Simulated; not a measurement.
Records of electronic-structure calculations.

**Gaps and forces of random alloy of the zinc-blende GaP-GaAs line, x = 0.25 (64 atoms) up the ladder of functionals**

The cell holds 64 atoms: 32 Ga, 24 P and 8 As. Its edges and angles: a = 11.140 Å, b = 11.140 Å, c = 11.140 Å, α = 90.0°, β = 90.0°, γ = 90.0°. It derives from GaP (zinc-blende GaP-GaAs) and GaAs, repeated 2×2×2. zinc-blende GaP-GaAs: 64 atoms, 8 of 32 P sites given to As at random, cell and internal coordinates interpolated linearly between the end members (Vegard's rule); not relaxed, displaced by a Gaussian of 0.02 A. Lattice constants are starting values near those of PBE.

```yaml
method: Kohn-Sham DFT, PBE, PAW (set soft_2), plane waves (and 6 further levels or steps)
program: unnamed code
settings_of_one_run: cutoff 420 eV, 1×1×1 k-mesh, Fermi-Dirac occupations, smearing width 0.025 eV, threads 4, repeats 1×1×1, PAW set soft 2
cost: 7 runs, 20 min in all on 4 threads of AMD EPYC 7B13 (Zen 3), shared host (the runs of this entry)
notes: One k-point samples the zone, so gaps and level spacings can miss the band edges. The geometry was built by rule, was displaced at random and isn’t relaxed at this level: its force components are 0.34 eV/Å r.m.s. The host structure and its lattice constant were typed by rule, without a check against the phase diagram.
free_energy_per_atom: -2782.2161 eV/atom
density: 4.293 g/cm³
pressure: 0.2752 GPa
r_m_s_force_component: 0.3405 eV/Å
spacing_of_highest_filled_and_lowest_empty_level: 1.144 eV
wall_time_of_the_7_dft_runs: 20 min
```

In order of size, the gap is 0.915 eV (LDA), 1.06 eV (PBEsol), 1.14 eV (PBE), 1.65 eV (r2SCAN), 2.12 eV (HSE06), 2.32 eV (B3LYP) and 2.80 eV (PBE0). Among the changes of functional, dispersion, potentials or spin set against this reference, functional LDA moves the forces most, by 31 meV/Å r.m.s. (9.0 %).

[Logs are printed without paths, hosts, clocks, repeated set-up lines and the standing remarks that a program may print on its own settings, such as how far it seeks lower states.]

[Hosts, paths, dates, database ids (printed as entryN), source tags and the programs' standing remarks are cut or masked in the printed files.]
